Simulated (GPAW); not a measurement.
# Si K ELNES/XANES of diamond-type (Si)₁₋ₓ(Ge)ₓ at x = 0.125 from DFT

Aim: the Si K edge in diamond-type (Si)₁₋ₓ(Ge)ₓ at x = 0.125, one member of a composition series.

Method: X-ray absorption from dipole matrix elements to empty bands, plane-wave PAW PBE, in GPAW 26.7.0.

**1. Starting point**

The cell holds 16 atoms: 14 Si and 2 Ge. Cell: a = 7.721 Å, b = 7.721 Å, c = 7.721 Å, α = 60.0°, β = 60.0°, γ = 60.0°. 16-atom diamond-type cell, 2 of 16 Si sites taken by Ge at random, lattice constants typed for the ends and interpolated (Vegard).

**2. Relaxation**

Bond lengths around the absorber set the edge shape, so the atoms are relaxed before any spectrum.

Input file relax.py:

```python
import numpy as np
from ase import Atoms
from ase.parallel import parprint, paropen
from gpaw import GPAW, PW, FermiDirac, Mixer, MixerDif, setup_paths
from ase.optimize import BFGS

atoms = Atoms('Si2GeSiGeSi11',
    cell=[[0, 5.459375, 5.459375],
     [5.459375, 0, 5.459375],
     [5.459375, 5.459375, 0]],
    scaled_positions=[[0.998633, 0.002327, 0.999829],
     [0.124046, 0.124514, 0.123666],
     [0.000086, 0.000773, 0.502742],
     [0.128235, 0.124167, 0.624064],
     [0.000357, 0.498804, 0.001689],
     [0.126102, 0.624074, 0.126925],
     [0.998906, 0.498257, 0.502859],
     [0.124655, 0.626075, 0.624374],
     [0.497466, 0.001935, 0.998233],
     [0.623733, 0.124282, 0.125551],
     [0.498005, 0.002362, 0.500283],
     [0.627136, 0.125892, 0.622998],
     [0.496977, 0.504003, 0.999842],
     [0.625438, 0.627165, 0.122453],
     [0.499252, 0.4968, 0.502027],
     [0.626, 0.623845, 0.626707]],
    pbc=True)
atoms.calc = GPAW(legacy_gpaw=True, mode=PW(400, force_complex_dtype=True), xc='PBE', setups={},
    kpts={'size': (3, 3, 3), 'gamma': True}, occupations=FermiDirac(0.08),
    charge=0, mixer=Mixer(0.1, 5, 50), maxiter=150,
    convergence={'density': 0.0001, 'eigenstates': 1e-6}, txt='relax.txt')
steps = []
opt = BFGS(atoms, logfile='-')
opt.attach(lambda: steps.append([atoms.get_potential_energy(), float(np.linalg.norm(atoms.get_forces(), axis=1).max())]))
done = opt.run(fmax=0.05, steps=30)
out = dict(done=bool(done), steps=steps, frac=atoms.get_scaled_positions().tolist())
import json
with paropen('out.json', 'w') as f:
    json.dump(out, f)
```

Launch:

```console
> OMP_NUM_THREADS=1 mpirun -n 4 gpaw python relax.py
```

Numbers of over 12 decimals in the logs are rounded to 6 here.

The program printed:

```text
Input parameters:
  convergence: {density: 0.0001,
                eigenstates: 1e-06}
  kpts: {gamma: True,
         size: (3, 3, 3)}
  maxiter: 150
  mixer: {backend: pulay,
          beta: 0.1,
          method: separate,
          nmaxold: 5,
          weight: 50}
  mode: {ecut: 400.0,
         force_complex_dtype: True,
         name: pw}
  occupations: {fixmagmom: False,
                name: fermi-dirac,
[...]
No difference between direct/indirect transitions

Forces in eV/Ang:
[...]
14 Si   -0.00036    0.01434    0.01056
 15 Si    0.01003    0.00524    0.00288
Step     Time          Energy          fmax
BFGS:    0 02:02:21      -84.108537        0.693453
BFGS:    1 02:02:37      -84.148297        0.496402
BFGS:    2 02:02:53      -84.191170        0.127863
BFGS:    3 02:03:03      -84.192272        0.082189
BFGS:    4 02:03:16      -84.193419        0.027638
[key lines of the parts left out:]
Converged after 8 iterations.
Dipole moment: (-23.809019, -23.164274, -23.192851) |e|*Ang
Free energy:    -84.193419
Fermi level: 5.68478
```

The job ended after 85 s (4 MPI ranks of Arm Neoverse V2, shared host; peak memory 0.3 GiB; 5.6 min of CPU time).

In 4 steps the energy fell by 85 meV (energies extrapolated to zero smearing) and the largest force to 0.028 eV/Å. Atom 12 (Si; the text counts from 1, the script from 0) is among those that moved most, by 0.04 Å.

**3. Ground state of the crystal**

The ground state comes first: it tells whether the system has a gap, which decides how the excited electron is treated.

Input file scf.py:

```python
import numpy as np
from ase import Atoms
from ase.parallel import parprint, paropen
from gpaw import GPAW, PW, FermiDirac, Mixer, MixerDif, setup_paths
from gpaw.test import gen
setup_paths.insert(0, '.')
gen('Si', name='nch1s', xcname='PBE', corehole=(1, 0, 0), write_xml=True)
from gpaw.mpi import world
world.barrier()

atoms = Atoms('Si2GeSiGeSi11',
    cell=[[0, 5.459375, 5.459375],
     [5.459375, 0, 5.459375],
     [5.459375, 5.459375, 0]],
    scaled_positions=[[0.9983321, 0.00032, 0.0005169],
     [0.126969, 0.1217958, 0.1221638],
     [0.0010704, 0.0001122, 0.5003962],
     [0.1278325, 0.1263632, 0.6272137],
     [0.0001012, 0.5000523, 0.0008234],
     [0.1257569, 0.6269331, 0.1281512],
     [0.999411, 0.4997086, 0.5015839],
     [0.1280477, 0.6218263, 0.6225488],
     [0.4986888, 0.0011629, 0.9990381],
     [0.623236, 0.1262459, 0.1245517],
     [0.5010601, 0.9998679, 0.4995616],
     [0.6212001, 0.1268111, 0.6256439],
     [0.4990655, 0.501115, 0.0005873],
     [0.6201642, 0.6276901, 0.1262242],
     [0.4997785, 0.5002941, 0.4996664],
     [0.6242987, 0.6249744, 0.6255936]],
    pbc=True)
atoms.calc = calc = GPAW(legacy_gpaw=True, mode=PW(400, force_complex_dtype=True), xc='PBE', setups={0: 'nch1s'},
    kpts={'size': (3, 3, 3), 'gamma': True}, occupations=FermiDirac(0.05),
    charge=0, mixer=Mixer(0.1, 5, 50), maxiter=150,
    convergence={'density': 0.0001, 'eigenstates': 1e-6}, txt='scf.txt')
energy = atoms.get_potential_energy() + calc.get_reference_energy()
ef = calc.get_fermi_level()
out = dict(energy=energy, fermi=ef, forces=atoms.get_forces().tolist())
parprint(f'all-electron energy {energy:.4f} eV, Fermi level {ef:.4f} eV')
ev = np.array([[calc.get_eigenvalues(k, s) for k in range(len(calc.get_ibz_k_points()))] for s in range(calc.get_number_of_spins())])
out['homo'], out['lumo'], out['counts'] = ev[ev < ef].max(), ev[ev > ef].min(), sorted(set((ev < ef).sum((0, 2)).tolist()))
out['filled'] = (ev[:, 0] < ef).sum(1).tolist()
import json
with paropen('out.json', 'w') as f:
    json.dump(out, f)
```

Launch:

```console
> OMP_NUM_THREADS=1 mpirun -n 4 gpaw python scf.py
```

The program printed:

```text
Input parameters:
  convergence: {density: 0.0001,
                eigenstates: 1e-06}
  kpts: {gamma: True,
         size: (3, 3, 3)}
  maxiter: 150
  mixer: {backend: pulay,
          beta: 0.1,
          method: separate,
          nmaxold: 5,
          weight: 50}
  mode: {ecut: 400.0,
         force_complex_dtype: True,
         name: pw}
  occupations: {fixmagmom: False,
                name: fermi-dirac,
                width: 0.05}
  setups: {0: nch1s}
  xc: PBE

Initialize ...

[... PAW data sets ...]

Reference energy: -224604.095452  # eV

Spin-paired calculation

[... convergence settings ...]
Symmetries present (total): 1
  [... symmetry matrices ...]

27 k-points: 3 x 3 x 3 Monkhorst-Pack grid
14 k-points in the irreducible part of the Brillouin zone
       k-points in crystal coordinates                weights
   0:     0.00000000    0.00000000    0.00000000          1/27
   1:     0.00000000    0.00000000    0.33333333          2/27
   2:     0.00000000    0.33333333   -0.33333333          2/27
   3:     0.00000000    0.33333333    0.00000000          2/27
   4:     0.00000000    0.33333333    0.33333333          2/27
   5:     0.33333333   -0.33333333   -0.33333333          2/27
   6:     0.33333333   -0.33333333    0.00000000          2/27
   7:     0.33333333   -0.33333333    0.33333333          2/27
   8:     0.33333333    0.00000000   -0.33333333          2/27
   9:     0.33333333    0.00000000    0.00000000          2/27
          ...
  13:     0.33333333    0.33333333    0.33333333          2/27

Wave functions: Plane wave expansion
  Cutoff energy: 400.000 eV
  Number of coefficients (min, max): 5888, 5961
  Pulay-stress correction: 0.000000 eV/Ang^3 (de/decut=0.000000)
  Using FFTW library
  Wavefunction extrapolation:
    Improved wavefunction reuse through dual PAW basis

Occupation numbers: Fermi-Dirac:
  width: 0.0500  # eV

Eigensolver
   Davidson(niter=2)

Densities:
  Coarse grid: 36*36*36 grid
  Fine grid: 72*72*72 grid
  Total Charge: 0.000000

Density mixing:
  Method: separate
  Backend: pulay
  Linear mixing parameter: 0.1
  old densities: 5
  Width of damping distribution: 1.1
  Damping of long wavelength oscillations: 50

[... Hamiltonian set-up ...]
Number of atoms: 16
Number of atomic orbitals: 64
Number of bands in calculation: 43
Number of valence electrons: 64
Bands to converge: occupied

... initialized

Initializing position-dependent things.

Density initialized from atomic densities
Creating initial wave functions:
  43 bands from LCAO basis set

                         Si
                              Si
                            Si

                    Si
          Si         Si Si
               Si        Si
             Si           Si

                  Si
                    Si
              Ge
           Si
               Ge

Atomic positions and initial magnetic moments

Positions:
   0 Si     0.004569    5.453091    5.452016    ( 0.0000,  0.0000,  0.0000)
   1 Si     1.331867    1.360109    1.358100    ( 0.0000,  0.0000,  0.0000)
   2 Ge     2.732463    2.737694    0.006456    ( 0.0000,  0.0000,  0.0000)
   3 Si     4.114059    4.122080    1.387750    ( 0.0000,  0.0000,  0.0000)
   4 Ge     2.734468    0.005048    2.730526    ( 0.0000,  0.0000,  0.0000)
   5 Si     4.122288    1.386180    4.109217    ( 0.0000,  0.0000,  0.0000)
   6 Si     5.466431    8.194494    8.184256    ( 0.0000,  0.0000,  0.0000)
[...]
13 Si     4.115901    4.074814    6.812505    ( 0.0000,  0.0000,  0.0000)
  14 Si     5.459159    5.456345    5.459771    ( 0.0000,  0.0000,  0.0000)
  15 Si     6.827320    6.823631    6.820250    ( 0.0000,  0.0000,  0.0000)

Unit cell:
           periodic     x           y           z      points  spacing
  1. axis:    yes    0.000000    5.459375    5.459375    36     0.1751
  2. axis:    yes    5.459375    0.000000    5.459375    36     0.1751
  3. axis:    yes    5.459375    5.459375    0.000000    36     0.1751

  Lengths:   7.720722   7.720722   7.720722
  Angles:   60.000000  60.000000  60.000000

Effective grid spacing dv^(1/3) = 0.1911

iter:   1   -84.822741
iter:   2   -84.755375   -1.88  -0.81
iter:   3   -85.049496   -1.33  -0.84
iter:   4   -84.335145   -2.60  -1.04
iter:   5   -84.315254   -3.43  -1.49
iter:   6   -84.247674   -3.72  -1.50
iter:   7   -84.194656   -3.23  -1.68
iter:   8   -84.196623   -3.29  -2.30
iter:   9   -84.191741c  -4.31  -2.38
iter:  10   -84.191574c  -4.77  -2.96
iter:  11   -84.191559c  -6.48c -3.33
iter:  12   -84.191564c  -7.13c -3.45
iter:  13   -84.191574c  -6.58c -3.52
iter:  14   -84.191574c  -7.30c -3.68
iter:  15   -84.191575c  -7.58c -3.87
iter:  16   -84.191576c  -7.94c -4.01c

Converged after 16 iterations.

Dipole moment: (-23.806039, -23.161201, -23.191046) |e|*Ang

Energy contributions relative to reference atoms: (reference = -224604.095452)

Kinetic:       +136.453092
Potential:     -119.892421
External:        +0.000000
XC:            -100.595116
Entropy (-ST):   -0.000700
Local:           -0.156782
SIC:             +0.000000
--------------------------
Free energy:    -84.191927
Extrapolated:   -84.191576

Showing only first 2 kpts
 Kpt  Band  Eigenvalues  Occupancy
  0    30      5.41866    1.99060
  0    31      5.43841    1.98608
  0    32      5.90041    0.02732
  0    33      6.05883    0.00116

  1    30      4.95808    2.00000
  1    31      4.96152    2.00000
  1    32      6.37946    0.00000
  1    33      6.45708    0.00000

Fermi level: 5.68643

Gap: 0.462 eV
Transition (v -> c):
  (s=0, k=0, n=31, [0.00, 0.00, 0.00]) -> (s=0, k=0, n=32, [0.00, 0.00, 0.00])
No difference between direct/indirect transitions

Forces in eV/Ang:
  0 Si    0.00171    0.00976    0.00417
  1 Si    0.00040    0.00259    0.01272
  2 Ge    0.00048   -0.00904   -0.01146
  3 Si   -0.00209   -0.01067   -0.00508
  4 Ge    0.00764   -0.01044   -0.00500
  5 Si   -0.01409    0.00120    0.00739
  6 Si   -0.00465   -0.01393    0.00638
[...]
13 Si   -0.00446   -0.00714   -0.01568
 14 Si   -0.00031    0.01219    0.00906
 15 Si    0.01002    0.00519    0.00345
Scalar-relativistic atomic PBE calculation for Si (Silicon, Z=14)
Core hole in 1s state (1s occupation: 2.0)
450 radial gridpoints.
|------------------------------------------------|
|------------------------------------------------|
[... the atom generator's iteration count ...]

Energy contributions:
-------------------------
Kinetic:     +290.505138
XC:           -20.648327
Potential:   -559.674629
-------------------------
Total:       -289.817817

state      eigenvalue         ekin         rmax
-----------------------------------------------
1s^2.0 :   -65.623113    92.786473        0.073
2s^2.0 :    -5.126087    13.134468        0.455
2p^6.0 :    -3.511732    12.248328        0.388
3s^2.0 :    -0.397334     1.579131        1.789
3p^2.0 :    -0.149969     1.007513        2.155
-----------------------------------------------
(units: Bohr and Hartree)

Generating PAW setup
Kinetic energy of the core from tauc = 285.948705
Cutoffs:
rc(s)=2.000
rc(p)=2.000
rc(d)=2.000
rc(vbar)=1.800
rc(comp)=2.000
rc(nct)=2.000

Kinetic energy of the core states: 285.331851
Charge: 0.0
Core electrons: 10.0
Valence electrons: 4.0
Pseudo-core charge: 0.181389
Shape function alpha=2.500
Pseudo-electron charge 4.411452
state    eigenvalue         norm
--------------------------------
3s(2) :    -0.397334     1.109262
*s    :     0.602666
3p(2) :    -0.149969     1.005769
*p    :     0.850031
*d    :     0.000000
--------------------------------

Diagonalizing with gridspacing h=0.050

state   all-electron     PAW
-------------------------------
3s:      -0.397334    -0.397486
3p:      -0.149969    -0.150100
*d:                    0.031888
*f:                    0.068154
-------------------------------
all-electron energy -224688.2870 eV, Fermi level 5.6864 eV
```

Elapsed: 29 s, on 4 MPI ranks; peak memory 0.29 GiB.

The mesh shows a gap of 0.46 eV. The excited electron is kept all the same, so that all members of the series, with or without a gap, are treated alike.

**4. Reference energy of the cell**

The photon energy needs a difference of total energies, so the cell and mesh of the coming hole run are first run without a hole.

scf.py: that of step 3 with these lines changed.

```diff
@@ -32,3 +32,3 @@
 atoms.calc = calc = GPAW(legacy_gpaw=True, mode=PW(400, force_complex_dtype=True), xc='PBE', setups={0: 'nch1s'},
-    kpts={'size': (3, 3, 3), 'gamma': True}, occupations=FermiDirac(0.05),
+    kpts={'size': (3, 3, 3), 'gamma': True}, occupations=FermiDirac(0.02),
     charge=0, mixer=Mixer(0.1, 5, 50), maxiter=150,
```

The program printed:

```text
Input parameters:
  convergence: {density: 0.0001,
                eigenstates: 1e-06}
  kpts: {gamma: True,
         size: (3, 3, 3)}
  maxiter: 150
  mixer: {backend: pulay,
          beta: 0.1,
          method: separate,
          nmaxold: 5,
          weight: 50}
  mode: {ecut: 400.0,
         force_complex_dtype: True,
         name: pw}
  occupations: {fixmagmom: False,
                name: fermi-dirac,
[...]
3s(2) :    -0.397334     1.109262
*s    :     0.602666
3p(2) :    -0.149969     1.005769
*p    :     0.850031
*d    :     0.000000
--------------------------------

Diagonalizing with gridspacing h=0.050

state   all-electron     PAW
-------------------------------
3s:      -0.397334    -0.397486
3p:      -0.149969    -0.150100
*d:                    0.031888
*f:                    0.068154
-------------------------------
all-electron energy -224688.2873 eV, Fermi level 5.6743 eV
[key lines of the parts left out:]
Converged after 16 iterations.
Dipole moment: (-23.805732, -23.160904, -23.190749) |e|*Ang
Free energy:    -84.191810
Fermi level: 5.67430
```

It took 29 s on 4 MPI ranks; peak memory 0.29 GiB.

Reference energy: -224688.287 eV with the cores included.

(Part 1 of 3 ends here.)

[Banner, clock and machine lines of the logs are left out without a mark of their own.]

[Logs are printed without paths, hosts, clocks, repeated set-up lines and the standing remarks that a program may print on its own settings, such as how far it seeks lower states.]

[Hosts, paths, dates, database ids (printed as entryN), source tags and the programs' standing remarks are cut or masked in the printed files.]

[Lists of maxima count a maximum above −3 eV only where it reaches 4 % of the highest in the window and stands out from its surroundings by 2 % of it (1.5 % where it reaches 55 %); shoulders and weaker maxima are passed over, and of the rest the first, up to two pre-edge ones and the few strongest are named.]
